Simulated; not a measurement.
**A ladder of settings on generalised stacking fault on (110) of a LiCl-LiBr solid solution (56 atoms)**

Aim: see how far forces, energy, pressure and gap of generalised stacking fault on (110) of a LiCl-LiBr solid solution (56 atoms) move when the settings change, and what each change costs. A setting counts as converged where the r.m.s. difference of forces stays under 1 % of the r.m.s. force.

Method: Kohn-Sham DFT, PBE, PAW (set soft_2), plane waves.

Report form: the programs' logs are mostly left out.

### Step 1. The starting structure

The cell holds 56 atoms: 28 Li, 10 Br and 18 Cl. Its edges and angles: a = 7.448 Å, b = 5.266 Å, c = 26.296 Å, α = 90.0°, β = 87.3°, γ = 90.0°. It derives from LiCl and LiBr. Rock-salt LiCl lattice (a = 5.2663 Å, the value set for the mixture), cell with z along [110], 2 x 1 x 7 periods; the third cell vector is tilted by 0.333 of 1/2[1-10] and lengthened by 0.2 Å, so the cell holds one fault; displaced by a Gaussian of 0.01 Å; 10 of 28 Cl sites given to Br at random (lattice constant by Vegard's rule between LiCl and LiBr).

What the set-up can't give: The cell is under 6 Å thick along one periodic direction, so every atom has periodic images of itself close by, which move with it. The host structure and its lattice constant were typed by rule, without a check against the phase diagram.

### Step 2. Plane-wave single point

This run is the reference for what follows, at a cutoff of 420 eV.

input.yaml

```yaml
crystal:
  lattice:
    - [7.44767, 0.0, 0.0]
    - [0.0, 5.2663, 0.0]
    - [1.2413, 0.0, 26.26686]
  atoms:
    - { symbol: Li, position: [0.83646, 0.00218, 0.992] }
    - { symbol: Br, position: [0.73805, 0.0014, 0.07085] }
    - { symbol: Li, position: [0.97678, 0.99891, 0.14148] }
    - { symbol: Cl, position: [0.71346, 0.00223, 0.21221] }
    - { symbol: Li, position: [0.95372, 0.00101, 0.28303] }
    - { symbol: Cl, position: [0.69015, 0.00063, 0.35393] }
    - { symbol: Li, position: [0.92776, 0.00064, 0.42515] }
    - { symbol: Cl, position: [0.66729, 0.00185, 0.49638] }
[... 44 atom lines left out ...]
    - { symbol: Li, position: [0.61995, 0.50001, 0.77954] }
    - { symbol: Br, position: [0.35606, 0.50152, 0.85002] }
    - { symbol: Li, position: [0.59543, 0.49745, 0.92088] }
    - { symbol: Br, position: [0.33377, 0.50399, 0.99235] }
kpoints:
  mp_grid: { grid: [2, 3, 1] }
hamiltonian:
  xc: pbe
scf:
  occupations: { method: gaussian, width: 0.025 }
output:
  forces: true
  stress: true
  populations: true
  dos:
    method: { smearing: { sigma: 0.1 } }
    de: 0.1
    projected: { site_lists: { Br: [Br], Cl: [Cl], Li: [Li] } }
  eigenvalues: true
  write_density: true
  write_potential: true
  volumetric_format: npy
  elf: true
```

The run is started by

```bash
> dft run input.yaml --threads 4 --pin off --max-ram 8192MiB --backend cpu --events-out ev --progress --plain --runs-dir out
```

Wall time 42 s (4 threads of Intel Xeon Platinum 8259CL at 2.50GHz (Skylake/Cascade Lake), shared host); peak memory 3 GiB.

Read from the output:

| Property | Result |
| --- | --- |
| free energy | -53088.5892 eV |
| free energy per atom | -948.0105 eV/atom |
| SCF cycles | 7 |
| pressure | 1.074 GPa |
| r.m.s. force component | 0.3402 eV/Å |
| longest force | 1.864 eV/Å |
| Fermi energy | 4.797 eV |
| gap (highest filled to lowest empty level) | 5.397 eV |
| spilling of the projection | 0.00622 |

The r.m.s. force component of 0.34 eV/Å and the pressure of 1.1 GPa set the scale for the differences below.

### Step 3. Functional PBEsol

PBEsol restores the gradient expansion of exchange for slowly varying densities and usually gives shorter bonds in solids than PBE.

This step: Kohn-Sham DFT, PBEsol, PAW (set soft_2), plane waves.

Changes to input.yaml since step 2:

```diff
@@ -10,3 +10,3 @@
 hamiltonian:
-  xc: pbe
+  xc: pbesol
 scf:
@@ -22,5 +22 @@
   eigenvalues: true
-  write_density: true
-  write_potential: true
-  volumetric_format: npy
-  elf: true
```

Wall time 36 s (4 threads); peak memory 3.1 GiB; 1.9 min of CPU time.

Forces differ from the reference by 7.4 meV/Å r.m.s., 2.2 % of their size; the pressure by -1.5 GPa and the gap by -0.18 eV.

### Step 4. Γ point alone

Dropping to Γ tests how far the cell itself samples the zone.

This step: Kohn-Sham DFT, PBE, PAW (set soft_2), plane waves.

input.yaml, the sections that differ from step 3:

```yaml
kpoints:
  mp_grid: { grid: [1, 1, 1] }
hamiltonian:
  xc: pbe
output:
  forces: true
  stress: true
  populations: true
  dos:
    method: { smearing: { sigma: 0.08 } }
    de: 0.1
    projected: { site_lists: { Br: [Br], Cl: [Cl], Li: [Li] } }
  eigenvalues: true
# crystal, scf: as in step 3
```

Wall time 4.9 s (4 threads); peak memory 1 GiB; 18 s of CPU time.

Forces differ from the reference by 29 meV/Å r.m.s., 8.5 % of their size, far over a tolerance of 1 %; the energy by -25 meV/atom, the pressure by -0.65 GPa and the gap by -0.005 eV. The setting is coarser than the default on purpose.

### Step 5. Support functions medium

With localised support functions most steps grow linearly with size, though the diagonalisation grows faster unless the density matrix is cut; this run measures error and cost at this size. The level medium gives here a grid of 36×24×120 points and a radius of 3.97 Å.

This step: Kohn-Sham DFT, PBE, PAW (set soft_2), localised support functions (medium).

input.yaml, the sections that differ from step 4:

```yaml
kpoints:
  mp_grid: { grid: [2, 3, 1] }
scf:
  occupations: { method: gaussian, width: 0.025 }
  eigensolver: { kind: { support_functions: { accuracy: medium } } }
  mixing: { beta: 0.2 }
  max_iter: 150
output:
  forces: true
  stress: true
# crystal, hamiltonian: as in step 4
```

It took 98 s on 4 threads; peak memory 1.6 GiB.

The program notes that the band table was not solved further than the SCF left it and it switched symmetry off.

Keys that differ from the reference: support_functions.accuracy = "medium", scf.max_iter = 150 and scf.mixing.beta = 0.2.

Forces differ from the reference by 0.13 meV/Å r.m.s., 0.038 % of their size, well within a tolerance of 1 %; the energy by -0.25 meV/atom. It took 98 s and 17 cycles; the reference's time can't be set against it, since the two runs asked for unlike analyses.

### Step 6. Cutoff 500 eV

The basis is enlarged, to see how much basis error the reference still holds. It goes from 420 to 500 eV.

This step: Kohn-Sham DFT, PBE, PAW (set soft_2), plane waves.

input.yaml, the sections that differ from step 5:

```yaml
scf:
  occupations: { method: gaussian, width: 0.025 }
output:
  forces: true
  stress: true
  populations: intrinsic
  dos:
    method: { smearing: { sigma: 0.1 } }
    de: 0.1
    projected: { site_lists: { Br: [Br], Cl: [Cl], Li: [Li] } }
  eigenvalues: true
basis:
  ecutwfc: "500 eV"
# crystal, kpoints, hamiltonian: as in step 5
```

The job ended after 45 s (4 threads; peak memory 3.8 GiB).

Forces differ from the reference by 0.021 meV/Å r.m.s., 0.0062 % of their size, well within a tolerance of 1 %; the energy by -0.15 meV/atom.

### Step 7. Other settings

Changed here: scf.eigensolver.kind = "davidson", scf.n_extra_bands = 16, scf.occupations.method = "tetrahedron_uncorrected" and scf.occupations.width removed.

input.yaml, the sections that differ from step 6:

```yaml
scf:
  occupations: { method: tetrahedron_uncorrected }
  n_extra_bands: 16
  eigensolver: { kind: davidson }
output:
  forces: true
  stress: true
  populations: true
  dos:
    method: { smearing: { sigma: 0.08 } }
    de: 0.1
    projected: { site_lists: { Br: [Br], Cl: [Cl], Li: [Li] } }
  eigenvalues: true
# crystal, kpoints, hamiltonian: as in step 6
# basis: removed
```

Elapsed: 28 s, on 4 threads; peak memory 3 GiB.

Notices of the run: product built on unsolved table.

Forces differ from the reference by 0.008 meV/Å r.m.s., 0.0023 % of their size, well within a tolerance of 1 %.

### Step 8. Cost against change

Each row is set against the plane-wave reference (Kohn-Sham DFT, PBE, PAW (set soft_2), plane waves; r.m.s. force component 0.340 eV/Å). Energies are set beside the reference only for runs with its functional, potentials and electron count. The program adds a Pulay correction for the finite basis to its stress, so pressure follows the cutoff otherwise than in a code without one. Times are for 4 threads of Intel Xeon Platinum 8259CL at 2.50GHz (Skylake/Cascade Lake), shared host. The reference's time includes the DOS, ELF and grids, which some other runs skip.

```tsv
run	Δ force, r.m.s. (meV/Å)	share of r.m.s. force (%)	Δ energy (meV/atom)	Δ pressure (GPa)	Δ gap (eV)	cycles	time	host memory (GiB)
reference	-	-	-	-	-	7	42 s	3.0
functional PBEsol	7.40	2.17	-	-1.54	-0.183	8	36 s	3.1
Γ point alone	29.0	8.52	-25.4	-0.648	-0.005	7	4.9 s	1.0
support functions medium	0.128	0.0377	-0.251	0.001	0.001	17	98 s	1.6
cutoff 500 eV	0.021	0.0062	-0.154	-5.0e-4	0	7	45 s	3.8
scf.eigensolver.kind = "davidson", scf.n_extra_bands = 16, scf.occupations.method = "tetrahedron_uncorrected" and scf.occupations.width removed	0.008	0.0023	0	0	1.0e-4	7	28 s	3.0
```

### Step 9. The reference in detail

With the settings judged, the reference run is read for its physics.

Neighbours are counted within 3.06 Å (Li-Cl), 3.02 Å (Li-Br).

Length of the force by element and coordination:

```tsv
element	coordination	atoms	mean length of the force (eV/Å)	spread	least	most
Br	all	10	0.564	0.749	0.0235	1.86
Br	5	3	1.70	0.182	1.44	1.86
Br	6	7	0.0787	0.0343	0.0235	0.138
Cl	all	18	0.117	0.199	0.0273	0.930
Cl	5	1	0.930	0	0.930	0.930
Cl	6	17	0.0691	0.031	0.0273	0.148
Li	all	28	0.346	0.476	0.0109	1.74
Li	5	4	1.40	0.478	0.581	1.74
Li	6	24	0.169	0.0931	0.0109	0.277
```

Löwdin charges by element and coordination (they lack the spilled electrons, 0.031 e an atom on average):

```tsv
element	coordination	atoms	mean charge (e)	spread	least	most
Br	all	10	-0.548	0.0078	-0.562	-0.541
Br	5	3	-0.560	0.0015	-0.562	-0.559
Br	6	7	-0.543	0.0015	-0.546	-0.541
Cl	all	18	-0.629	0.0035	-0.642	-0.626
Cl	5	1	-0.642	0	-0.642	-0.642
Cl	6	17	-0.628	0.0017	-0.632	-0.626
Li	all	28	0.662	0.0141	0.628	0.686
Li	5	4	0.659	0.0117	0.644	0.676
Li	6	24	0.663	0.0144	0.628	0.686
```

States in the cell by windows of 1 eV, zero at the Fermi level; the larger projections on atomic orbitals stand beside the total:

```tsv
from (eV)	to (eV)	total	Cl p	Br p	Li s
-14	-7	0.0	0.0	0.0	0.0
-7	-6	0.2	0.1	0.1	0.0
-6	-5	46.2	26.7	15.2	3.6
-5	-4	53.3	36.8	14.1	1.4
-4	-3	64.5	38.9	24.7	0.2
-3	-2	3.8	0.8	3.0	0.0
-2	2	0.0	0.0	0.0	0.0
2	3	0.4	0.0	0.0	0.2
3	4	12.7	0.4	0.2	4.5
4	5	35.4	0.8	0.5	12.8
```

Between -26 and -14 eV lie 56 more states.

The stored curve holds about 224 of the 280 electrons; the rest, give or take the few that broadening carries across the Fermi level, lie in deeper levels below its range.

The levels nearest the highest filled one (over half full), pooled over k-points and spins:

```tsv
level less the highest filled one (eV)	occupation
-0.219	2
-0.189	2
-0.164	2
-0.155	2
-0.124	2
0	2
5.40	0
5.81	0
5.87	0
6.02	0
6.16	0
6.2	0
```

ELF in the ca plane at fractional y = 0.000, with atoms of Li and Br and Cl within 0.2 Å of it. It is the smooth field of the valence electrons, not physical close to the nuclei.

Values in units of 1e-1, 11 rows by 16 columns, each cell a mean:
```
0.9 3.6 3.0 5.3 3.0 1.6 0.8 8.8 1.2 1.2 2.0 8.0 0.8 1.5 3.9 4.8
4.6 8.3 8.2 2.3 3.4 7.8 5.6 1.4 3.7 6.3 2.6 3.1 3.5 4.5 2.9 3.5
4.2 4.7 5.2 3.9 5.8 7.0 8.1 1.7 7.6 7.8 6.6 1.6 8.1 8.4 4.0 2.7
4.4 6.9 7.1 3.6 5.7 7.0 8.2 1.8 7.8 5.9 7.3 2.3 7.9 6.1 5.3 4.2
1.6 6.2 6.6 1.8 2.9 7.8 6.2 0.7 5.8 8.4 5.6 1.3 8.0 8.4 4.5 3.6
0.2 1.2 1.1 6.4 3.2 1.6 0.9 7.4 1.5 3.0 1.8 4.6 3.1 4.9 2.3 2.4
2.8 7.0 6.4 2.7 2.1 4.8 2.5 5.2 2.1 3.7 2.2 7.0 1.0 1.4 4.4 5.6
4.7 6.7 7.1 3.5 5.0 8.4 7.5 1.0 7.1 8.2 5.5 0.8 6.8 7.6 2.5 1.9
4.3 4.9 5.2 3.9 5.9 5.8 8.0 2.2 7.7 2.0 7.5 2.3 8.1 7.2 5.0 3.9
3.2 8.1 8.3 2.5 4.6 8.4 7.9 1.5 7.8 5.3 7.4 2.1 8.1 7.2 5.1 4.2
0.5 2.7 3.1 4.1 2.6 4.8 3.3 3.1 4.2 7.5 4.0 1.2 6.3 7.9 2.7 2.2
```
Columns run along c (16.0 Å, from fractional 0.00 to 0.61 of the cell), rows up along a (7.4 Å). Atoms in or near the plane, at fractional coordinates: Br at (0.07, 0.74), Li at (0.14, 0.98), Cl at (0.21, 0.71), Li at (0.28, 0.95), Cl at (0.35, 0.69), Li at (0.43, 0.93), Cl at (0.50, 0.67), Li at (0.57, 0.91), Br at (0.07, 0.24), Li at (0.14, 0.48), Cl at (0.21, 0.21), Li at (0.28, 0.45), Br at (0.35, 0.19), Li at (0.42, 0.43) and more.

Electrostatic potential energy in the ca plane at fractional y = 0.000, with atoms of Li and Br and Cl within 0.2 Å of it. With pseudopotentials it is smooth inside the atoms' cores, unlike the true potential.

Ten even steps from '0' (-54 eV) to '9' (8 eV), each cell a mean:
```
99999999853489999985337999999744699999986568
78999999976689999996457999999743689999974358
47987789998999999998789999999866799999986468
47861027999998756899999987899998999999998889
78830004999997312699999853369999998557999999
99830004899996100489999730038999995113799999
99972027999997312599999830038999984101699999
99998789999999766899999963369999996213799999
99999999987899999999889998899999998767999999
99999999854589999997568999999877899999998899
99999999853589999985337999999744699999986568
78999999875689999996447999999743689999974358
47987689998999999998778999999866799999985468
47851027999999756899999986789998999999998789
78830004999997312699999830148999998557999999
99830004999996200489999600017999995113799999
99972027999997312599999610017999984001699999
99998789999999766899999841148999996213799999
99999999987899999999889987789999998767999999
99999999854589999997568999999877899999998899
```
Columns run along c (16.0 Å, from fractional 0.00 to 0.61 of the cell; values clipped at the 3rd and 97th percentile), rows up along a (7.4 Å). Atoms in or near the plane, at fractional coordinates: Br at (0.07, 0.74), Li at (0.14, 0.98), Cl at (0.21, 0.71), Li at (0.28, 0.95), Cl at (0.35, 0.69), Li at (0.43, 0.93), Cl at (0.50, 0.67), Li at (0.57, 0.91), Br at (0.07, 0.24), Li at (0.14, 0.48), Cl at (0.21, 0.21), Li at (0.28, 0.45), Br at (0.35, 0.19), Li at (0.42, 0.43) and more.

Mean Löwdin charges: Br -0.55, Cl -0.63, Li +0.66 e (they miss 0.62 % of the electrons, so they add up to more than the cell's charge).

### Step 10. Local order

These statistics describe the geometry on which the runs were made.

Density 2.63 g/cm³, 18.40 Å³ an atom.

g(r), total and by pair (bins of 0.2 Å):

```tsv
r (Å)	total	Li-Li	Li-Cl	Li-Br	Cl-Cl	Cl-Br	Br-Br
2.10	0.23	0.00	0.17	0.96	0.00	0.00	0.00
2.30	0.00	0.00	0.00	0.00	0.00	0.00	0.00
2.50	0.00	0.00	0.00	0.00	0.00	0.00	0.00
2.70	6.05	0.00	12.45	11.45	0.00	0.00	0.00
2.90	0.00	0.00	0.00	0.00	0.00	0.00	0.00
3.10	0.00	0.00	0.00	0.00	0.00	0.00	0.00
3.30	0.09	0.18	0.00	0.00	0.00	0.00	1.44
3.50	0.09	0.18	0.00	0.00	0.00	0.39	0.00
3.70	5.95	11.76	0.06	0.32	12.80	11.18	10.66
3.90	0.00	0.00	0.00	0.00	0.00	0.00	0.00
4.10	0.12	0.25	0.00	0.00	0.15	0.27	0.48
4.30	0.00	0.00	0.00	0.00	0.00	0.00	0.00
4.50	2.71	0.20	5.30	5.05	0.00	0.22	0.79
4.70	0.11	0.20	0.00	0.06	0.00	0.42	0.00
4.90	0.21	0.00	0.31	0.62	0.00	0.00	0.00
5.10	0.00	0.00	0.00	0.00	0.00	0.00	0.00
5.30	1.58	2.86	0.23	0.41	3.27	2.29	3.54
5.50	0.07	0.14	0.00	0.00	0.00	0.15	0.55
5.70	0.07	0.00	0.05	0.27	0.00	0.00	0.00
5.90	4.56	0.00	9.48	8.50	0.00	0.00	0.00
6.10	0.00	0.00	0.00	0.00	0.00	0.00	0.00
6.30	0.17	0.36	0.00	0.00	0.19	0.45	0.40
6.50	3.88	7.50	0.17	0.38	7.85	7.55	6.30
6.70	0.09	0.19	0.00	0.00	0.11	0.20	0.37
6.90	0.11	0.04	0.14	0.25	0.00	0.05	0.00
7.10	0.26	0.38	0.05	0.26	0.20	0.59	0.33
7.30	0.10	0.08	0.11	0.14	0.05	0.08	0.15
7.50	1.37	2.74	0.00	0.00	2.93	2.62	2.67
```

Bonds by pair of elements; cutoffs follow the first minimum of g(r), held within bounds set by covalent radii, and pairs that aren't listed don't count as bonded:

```tsv
pair A-B	cutoff (Å)	bonds	mean length (Å)	spread (Å)	shortest (Å)	B about A	A about B
Li-Cl	3.06	107	2.63	0.046	2.17	3.82	5.94
Li-Br	3.02	57	2.61	0.108	2.14	2.04	5.7
```

How many atoms have how many bonded neighbours:

```tsv
element	mean	5	6
Br	5.7	3	7
Cl	5.94	1	17
Li	5.86	4	24
```

Bond angles, per cent of each kind in bins of 5°:

```tsv
angle (°)	Li-Cl-Li	Cl-Li-Cl	Br-Li-Cl	Li-Br-Li	Br-Li-Br
85–90	40.4	37.9	37.8	37.0	29.4
90–95	39.2	41.2	42.4	40.7	45.1
95–100	0.0	0.0	0.0	0.0	0.0
100–105	0.0	0.0	0.0	0.0	0.0
105–110	0.0	0.0	0.0	0.0	0.0
110–115	0.0	0.0	0.0	0.0	0.0
115–120	0.4	0.6	1.2	2.2	2.0
120–125	0.0	0.0	0.0	0.0	0.0
125–130	0.0	0.0	0.0	0.0	0.0
130–135	0.0	0.0	0.0	0.0	0.0
135–140	0.0	0.0	0.0	0.0	0.0
140–145	0.0	0.0	0.0	0.0	0.0
145–150	0.0	0.0	0.0	0.0	0.0
150–155	0.4	0.0	2.3	2.2	0.0
155–160	0.0	0.0	0.0	0.0	0.0
160–165	0.0	0.0	0.0	0.0	0.0
165–170	0.0	0.0	0.0	0.0	0.0
170–175	0.0	0.0	0.0	0.0	0.0
175–180	19.6	20.3	16.3	17.8	23.5
```

Bond angles (no mean is given where the spread exceeds 20°):

```tsv
angle	count	mean (°)	spread (°)
Li-Cl-Li	265	-	-
Cl-Li-Cl	177	-	-
Br-Li-Cl	172	-	-
Li-Br-Li	135	-	-
Br-Li-Br	51	-	-
```

Bond length by coordination (bonds to H left out):

```tsv
element	coordination	atoms	mean bond length (Å)
Br	5	3	2.54
Br	6	7	2.63
Cl	5	1	2.54
Cl	6	17	2.63
Li	5	4	2.54
Li	6	24	2.63
```

With the cutoffs above, 70 % of Br atoms have 6, 94 % of Cl atoms have 6 and 86 % of Li atoms have 6 bonded neighbours.

The surroundings of Cl42, which has 5 bonded neighbours where the commonest count for Cl is 6, nearest first, numbered as they follow in the input and with coordinates relative to it.

```tsv
atom	x	y	z	distance (Å)	bonds	Löwdin charge (e)	Fx	Fy	Fz (eV/Å)
Cl42	0.00	0.00	0.00	0.00	5	-0.64	0.24	-0.02	-0.90
Li43	-0.62	0.01	2.08	2.17	5	0.66	0.00	-0.01	0.58
Li41	1.84	0.00	-1.85	2.61	6	0.66	-0.23	0.00	0.07
Li1	0.00	-2.63	0.01	2.63	5	0.68	0.38	0.00	-1.56
Li1	0.00	2.64	0.01	2.64	5	0.68	0.38	0.00	-1.56
Li55	-1.88	-0.02	-1.86	2.64	6	0.66	0.25	0.01	0.07
Br2	-0.63	-2.63	2.08	3.41	5	-0.56	-0.48	-0.01	1.36
Br2	-0.63	2.64	2.08	3.42	5	-0.56	-0.48	-0.01	1.36
```

The column of bonds counts only the pairs Li-Cl within 3.06 Å, Li-Br within 3.02 Å; other neighbours, such as metal atoms beside each other in a compound, aren't counted, and periodic images can show an atom twice.

### Step 11. What came out

```json
{
 "free energy per atom": "-948.0105 eV/atom",
 "density": "2.63 g/cm³",
 "pressure": "1.074 GPa",
 "r.m.s. force component": "0.3402 eV/Å",
 "gap (highest filled to lowest empty level)": "5.397 eV",
 "wall time of the 6 DFT runs": "4.2 min"
}
```

What this shows: Tightening the reference moves its forces by 0.0062 % with a cutoff of 500 eV, within the tolerance. No finished run tests a denser k-mesh on its own, so convergence there is open. Of the other numerical variants, scf.eigensolver.kind = "davidson", scf.n_extra_bands = 16, scf.occupations.method = "tetrahedron_uncorrected" and scf.occupations.width removed (0.0023 %) and support functions medium (0.038 %) stay within 1 % of the reference; Γ point alone (8.5 %) lies over 1 %. The change to functional PBEsol moves the forces by 7.4 meV/Å r.m.s. (2.2 %). At 56 atoms the run with support functions medium takes roughly 2.4 times the time of plane waves (whose run also made extra analyses, so the like-for-like ratio is larger), in 17 SCF cycles against 7. Differences between support functions and plane waves include what basis error the plane-wave run still has.

The highest filled and lowest empty levels differ by 5.40 eV on the run's k-points; the mesh holds the band edges only if they fold onto it, so the gap at this level can be narrower or closed, while semilocal functionals tend to narrow gaps against experiment. With the cutoffs above, 70 % of Br atoms have 6, 94 % of Cl atoms have 6 and 86 % of Li atoms have 6 bonded neighbours.

What to keep in mind: The geometry was built by rule, was displaced at random and isn't relaxed at this level: its force components are 0.34 eV/Å r.m.s.

[Logs are printed without paths, hosts, clocks, repeated set-up lines and the standing remarks that a program may print on its own settings, such as how far it seeks lower states.]

[Hosts, paths, dates, database ids (printed as entryN), source tags and the programs' standing remarks are cut or masked in the printed files.]
